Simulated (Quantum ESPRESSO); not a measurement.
# Band extrema and thermoelectric coefficients of AlGaN2 ([0001] superlattice of 4 + 4 bilayers, cell built by hand), part 4 of 7

Aim: where do the bands of AlGaN2 ([0001] superlattice of 4 + 4 bilayers, cell built by hand) have their extrema, how heavy are electrons and holes, and what Seebeck coefficient follows?

Quantum ESPRESSO 7.5; DFT PBEsol, scalar-relativistic, plane waves, GBRV ultrasoft pseudopotentials.

So far, gap on the ground-state mesh (eV): step 2 (a first look on a coarse mesh) 2.55; step 3 (relaxation) 2.42. The relaxed cell has a = 3.148, c = 20.360 Å (conventional setting).

The structure was built from a prototype and need not be the compound's stable phase.

## Step 5: Band mesh and path

A mesh of 18×18×2 points at fixed density shows where the extrema lie and feeds the interpolation.

Contents of nscf.in:

```
 &control
  verbosity = 'high'
    calculation='nscf',
    prefix='x',
    outdir='./tmp',
    pseudo_dir='./pseudo',
 /
 &system
  nbnd = 86
    ibrav=0,
    nat=16,
    ntyp=3,
    ecutwfc=45.0,
    ecutrho=270.0,
    occupations='fixed',
 /
 &electrons
  diago_full_acc = .true.
  diago_thr_init = 1.0d-9
    conv_thr=1.0d-12,
    mixing_beta=0.7,
    electron_maxstep=100,
 /
ATOMIC_SPECIES
 Ga     69.7230  Ga.upf
 Al     26.9815  Al.upf
 N      14.0070  N.upf
CELL_PARAMETERS angstrom
     3.147868209    0.000000000    0.000000000
    -1.573934105    2.726133837    0.000000000
     0.000000000    0.000000000   20.359748274
ATOMIC_POSITIONS crystal
 Ga     0.333333333   0.666666667  -0.004802338
 Ga     0.666666667   0.333333333   0.123112572
 Ga     0.333333333   0.666666667   0.251073567
 Ga     0.666666667   0.333333333   0.379196205
 Al     0.333333333   0.666666667   0.503962413
 Al     0.666666667   0.333333333   0.625947669
 Al     0.333333333   0.666666667   0.747864312
 Al     0.666666667   0.333333333   0.869689406
 N      0.333333333   0.666666667   0.091362082
 N      0.666666667   0.333333333   0.219318927
 N      0.333333333   0.666666667   0.347278620
 N      0.666666667   0.333333333   0.475666657
 N      0.333333333   0.666666667   0.597203808
 N      0.666666667   0.333333333   0.719128498
 N      0.333333333   0.666666667   0.841050279
 N      0.666666667   0.333333333   0.962947323
K_POINTS automatic
 18 18 2 0 0 0
```

The run is started by

```console
$ OMP_NUM_THREADS=1 mpirun -n 4 pw.x -nk 4 -in nscf.in > nscf.out
```

Output:

```text
[banner, memory and clock lines left out]
Program PWSCF v.7.5

     Atomic positions and unit cell read from directory:
     ./tmp/x.save/

     Message from routine setup:
     using ibrav=0 with symmetry is DISCOURAGED, use correct ibrav instead

     G-vector sticks info

     bravais-lattice index     =            0
     lattice parameter (alat)  =       5.9486  a.u.
     unit-cell volume          =    1179.0514 (a.u.)^3
     number of atoms/cell      =           16
     number of atomic types    =            3
     number of electrons       =       128.00
     number of Kohn-Sham states=           86
     kinetic-energy cutoff     =      45.0000  Ry
     charge density cutoff     =     270.0000  Ry
     Exchange-correlation= SLA  PW   PSX  PSC
                           (   1   4  10   8   0   0   0)

     celldm(1)=   5.948609  celldm(2)=   0.000000  celldm(3)=   0.000000
     celldm(4)=   0.000000  celldm(5)=   0.000000  celldm(6)=   0.000000

     crystal axes: (cart. coord. in units of alat)
               a(1) = (   1.000000   0.000000   0.000000 )
               a(2) = (  -0.500000   0.866025   0.000000 )
               a(3) = (   0.000000   0.000000   6.467789 )

     reciprocal axes: (cart. coord. in units 2 pi/alat)
               b(1) = (  1.000000  0.577350 -0.000000 )
               b(2) = (  0.000000  1.154701  0.000000 )
               b(3) = (  0.000000 -0.000000  0.154612 )

     PseudoPot. # 1 for Ga read from file:
     ./pseudo/Ga.upf
     Pseudo is Ultrasoft + core correction, Zval = 19.0
     Using radial grid of  871 points,  6 beta functions with:
                l(1) =   0
                l(2) =   0
                l(3) =   1
                l(4) =   1
                l(5) =   2
                l(6) =   2
     Q(r) pseudized with  8 coefficients,  rinner =    1.250   1.250   1.250
                                                       1.250   1.250

     PseudoPot. # 2 for Al read from file:
     ./pseudo/Al.upf
     Pseudo is Ultrasoft + core correction, Zval =  3.0
     Using radial grid of  893 points,  3 beta functions with:
                l(1) =   0
                l(2) =   1
                l(3) =   2
     Q(r) pseudized with  8 coefficients,  rinner =    0.900   0.900   0.900
                                                       0.900   0.900

     PseudoPot. # 3 for N  read from file:
     ./pseudo/N.upf
     Pseudo is Ultrasoft + core correction, Zval =  5.0
     Using radial grid of  729 points,  4 beta functions with:
                l(1) =   0
                l(2) =   0
                l(3) =   1
                l(4) =   1
     Q(r) pseudized with  8 coefficients,  rinner =    0.900   0.900   0.900

     atomic species   valence    mass     pseudopotential
     Ga               19.00    69.72300     Ga( 1.00)
     Al                3.00    26.98150     Al( 1.00)
     N                 5.00    14.00700     N ( 1.00)

      6 Sym. Ops. (no inversion) found

   Cartesian axes

     site n.     atom                  positions (alat units)
         1        Ga     tau(   1) = (  -0.0000000   0.5773503  -0.0310605  )
         2        Ga     tau(   2) = (   0.5000000   0.2886751   0.7962662  )
         3        Ga     tau(   3) = (  -0.0000000   0.5773503   1.6238909  )
         4        Ga     tau(   4) = (   0.5000000   0.2886751   2.4525612  )
         5        Al     tau(   5) = (  -0.0000000   0.5773503   3.2595227  )
         6        Al     tau(   6) = (   0.5000000   0.2886751   4.0484976  )
         7        Al     tau(   7) = (  -0.0000000   0.5773503   4.8370288  )
         8        Al     tau(   8) = (   0.5000000   0.2886751   5.6249678  )
         9        N      tau(   9) = (  -0.0000000   0.5773503   0.5909107  )
        10        N      tau(  10) = (   0.5000000   0.2886751   1.4185086  )
        11        N      tau(  11) = (  -0.0000000   0.5773503   2.2461249  )
        12        N      tau(  12) = (   0.5000000   0.2886751   3.0765117  )
        13        N      tau(  13) = (  -0.0000000   0.5773503   3.8625884  )
        14        N      tau(  14) = (   0.5000000   0.2886751   4.6511716  )
        15        N      tau(  15) = (  -0.0000000   0.5773503   5.4397360  )
        16        N      tau(  16) = (   0.5000000   0.2886751   6.2281404  )

   Crystallographic axes

     site n.     atom                  positions (cryst. coord.)
         1        Ga     tau(   1) = (  0.3333333  0.6666667 -0.0048023  )
         2        Ga     tau(   2) = (  0.6666667  0.3333333  0.1231126  )
         3        Ga     tau(   3) = (  0.3333333  0.6666667  0.2510736  )
         4        Ga     tau(   4) = (  0.6666667  0.3333333  0.3791962  )
         5        Al     tau(   5) = (  0.3333333  0.6666667  0.5039624  )
         6        Al     tau(   6) = (  0.6666667  0.3333333  0.6259477  )
         7        Al     tau(   7) = (  0.3333333  0.6666667  0.7478643  )
         8        Al     tau(   8) = (  0.6666667  0.3333333  0.8696894  )
         9        N      tau(   9) = (  0.3333333  0.6666667  0.0913621  )
        10        N      tau(  10) = (  0.6666667  0.3333333  0.2193189  )
        11        N      tau(  11) = (  0.3333333  0.6666667  0.3472786  )
        12        N      tau(  12) = (  0.6666667  0.3333333  0.4756667  )
        13        N      tau(  13) = (  0.3333333  0.6666667  0.5972038  )
        14        N      tau(  14) = (  0.6666667  0.3333333  0.7191285  )
        15        N      tau(  15) = (  0.3333333  0.6666667  0.8410503  )
        16        N      tau(  16) = (  0.6666667  0.3333333  0.9629473  )

     number of k points=    74
                       cart. coord. in units 2pi/alat
        k(    1) = (   0.0000000   0.0000000   0.0000000), wk =   0.0030864
        k(    2) = (   0.0000000   0.0000000  -0.0773062), wk =   0.0030864
        k(    3) = (   0.0000000   0.0641500   0.0000000), wk =   0.0185185
        k(    4) = (   0.0000000   0.0641500  -0.0773062), wk =   0.0185185
        k(    5) = (   0.0000000   0.1283001   0.0000000), wk =   0.0185185
        k(    6) = (   0.0000000   0.1283001  -0.0773062), wk =   0.0185185
        [...]

                       cryst. coord.
        k(    1) = (   0.0000000   0.0000000   0.0000000), wk =   0.0030864
        k(    2) = (   0.0000000   0.0000000  -0.5000000), wk =   0.0030864
        k(    3) = (   0.0000000   0.0555556   0.0000000), wk =   0.0185185
        k(    4) = (   0.0000000   0.0555556  -0.5000000), wk =   0.0185185
        k(    5) = (   0.0000000   0.1111111   0.0000000), wk =   0.0185185
        k(    6) = (   0.0000000   0.1111111  -0.5000000), wk =   0.0185185
        [...]

     Dense  grid:    88401 G-vectors     FFT dimensions: (  32,  32, 216)

     Smooth grid:    48003 G-vectors     FFT dimensions: (  25,  25, 180)

     Dynamical RAM for                 wfc:       7.89 MB

     Dynamical RAM for     wfc (w. buffer):       7.89 MB

     Dynamical RAM for           str. fact:       4.05 MB

     Dynamical RAM for           local pot:       0.00 MB

     Dynamical RAM for          nlocal pot:      15.77 MB

     Dynamical RAM for                qrad:       3.96 MB

     Dynamical RAM for          rho,v,vnew:       9.11 MB

     Dynamical RAM for           G-vectors:       5.42 MB

     Dynamical RAM for          h,s,v(r/c):       1.35 MB

     Dynamical RAM for          <psi|beta>:       0.23 MB

     Dynamical RAM for                 psi:      15.77 MB

     Dynamical RAM for                hpsi:      15.77 MB

     Dynamical RAM for                spsi:      15.77 MB

     Dynamical RAM for      wfcinit/wfcrot:      15.94 MB

     Dynamical RAM for           addusdens:      66.43 MB

     The potential is recalculated from file :
     ./tmp/x.save/charge-density

     Starting wfcs are   96 randomized atomic wfcs

     Band Structure Calculation
     Davidson diagonalization with overlap

     Computing kpt #:     1  of    19 on this pool

     Computing kpt #:     2  of    19 on this pool

     Computing kpt #:     3  of    19 on this pool
     c_bands:  1 eigenvalues not converged

     Computing kpt #:     4  of    19 on this pool

     Computing kpt #:     5  of    19 on this pool

     Computing kpt #:     6  of    19 on this pool

     Computing kpt #:     7  of    19 on this pool

     Computing kpt #:     8  of    19 on this pool

     Computing kpt #:     9  of    19 on this pool

     Computing kpt #:    10  of    19 on this pool

     Computing kpt #:    11  of    19 on this pool

     Computing kpt #:    12  of    19 on this pool

     Computing kpt #:    13  of    19 on this pool

     Computing kpt #:    14  of    19 on this pool

     Computing kpt #:    15  of    19 on this pool

     Computing kpt #:    16  of    19 on this pool

     Computing kpt #:    17  of    19 on this pool

     Computing kpt #:    18  of    19 on this pool

     Computing kpt #:    19  of    19 on this pool

     ethr =  1.00E-09,  avg # of iterations = 40.7

     End of band structure calculation

          k = 0.0000 0.0000 0.0000 (  6059 PWs)   bands (ev):

   -83.3794 -83.3735 -83.3735 -83.2536 -83.2469 -83.2469 -83.1297 -83.1233
   -83.1233 -83.0177 -83.0145 -83.0145  -6.8070  -6.4928  -6.3404  -6.0609
    -5.9339  -5.6938  -5.1611  -4.5168  -4.2648  -4.2648  -4.1382  -4.1382
    -4.0924  -4.0148  -4.0148  -3.9733  -3.9733  -3.8892  -3.8892  -3.8337
    -3.8337  -3.8058  -3.7097  -3.7097  -3.5941  -3.5941  -3.3692  -2.7896
     2.2312   3.2831   3.4381   5.3521   5.4039   7.5998   7.6155   7.7137
     7.7137   7.9501   7.9501   8.1627   8.1627   8.4066   8.4066   8.4451
     8.4451   8.7382   8.7382   9.0176   9.0247   9.0247   9.3076   9.3076
    11.7265  12.8693  13.1907  13.7874  13.9644  14.4053  14.8465  15.0198
    17.8623  17.9806  18.2395  18.5709  18.9636  19.2621  19.3308  19.3308
    19.3932  19.3932  19.4432  19.4432  19.6236  19.7842

          k = 0.0000 0.0000-0.0773 (  5998 PWs)   bands (ev):

   -83.3791 -83.3734 -83.3734 -83.2533 -83.2468 -83.2468 -83.1294 -83.1231
   -83.1231 -83.0175 -83.0143 -83.0143  -6.8048  -6.5213  -6.2417  -6.1782
    -5.8827  -5.6994  -5.1611  -4.5163  -4.2648  -4.2648  -4.1382  -4.1382
    -4.0885  -4.0148  -4.0148  -3.9733  -3.9733  -3.8892  -3.8892  -3.8337
    -3.8337  -3.8242  -3.7097  -3.7097  -3.5941  -3.5941  -3.3473  -2.7988
     2.3074   2.8804   4.1526   4.4330   6.3764   6.6509   7.7138   7.7138
[...]
19.3852  19.3852  19.4969  19.4969  19.6025  19.6025

          k = 0.0000 0.0642 0.0000 (  6019 PWs)   bands (ev):

[...]
19.3763  19.4213  19.4929  19.5372  19.6031  19.8676

          k = 0.0000 0.0642-0.0773 (  6010 PWs)   bands (ev):

[...]
19.4215  19.4413  19.4850  19.5385  19.5902  19.6949

     [... levels at further points cut ...]
          k = 0.3333 0.5774-0.0773 (  5934 PWs)   bands (ev):

[...]
-4.8458  -4.1845  -4.0791  -4.0379  -3.9966  -3.9865  -3.9490  -3.9428
    -3.9068  -3.8626  -3.8538  -3.8259  -3.8175  -3.7714  -3.7489  -3.7136
    -3.6746  -3.6478  -3.6313  -3.3281  -2.1602  -2.0314  -1.9615  -1.9080
     3.0484   3.1671   3.4909   3.5154   3.7857   3.9993   4.0848   4.1277
     4.4376   4.4944   4.5847   4.6110   5.3443   5.4121   6.1800   6.2765
     6.5034   6.5292   6.5575   6.5637   7.4892   7.5354   7.7336   7.7792
    13.9665  14.3037  15.4193  15.5785  15.7458  15.7650  16.4196  16.4276
    16.5798  16.6853  17.1588  17.2042  17.2386  17.6231  18.0511  18.1453
    18.4255  18.4858  18.7015  18.7467  19.9522  19.9881

     highest occupied, lowest unoccupied level (ev):     9.3076   11.7265

     XML data file, pseudopotentials, collected wavefunctions
```

The job ended after 4 min (4 MPI ranks of Arm Neoverse V1, shared host; peak memory 0.14 GiB; 16 min of CPU time).

Numbers from this step:

- gap on the band mesh: 2.419 eV

(Continued in part 5 of 7.)

[Launcher and loader lines and one remark on files are left out of these logs.]

[Logs are printed without paths, hosts, clocks, repeated set-up lines and the standing remarks that a program may print on its own settings, such as how far it seeks lower states.]

[Hosts, paths, dates, database ids (printed as entryN), source tags and the programs' standing remarks are cut or masked in the printed files.]
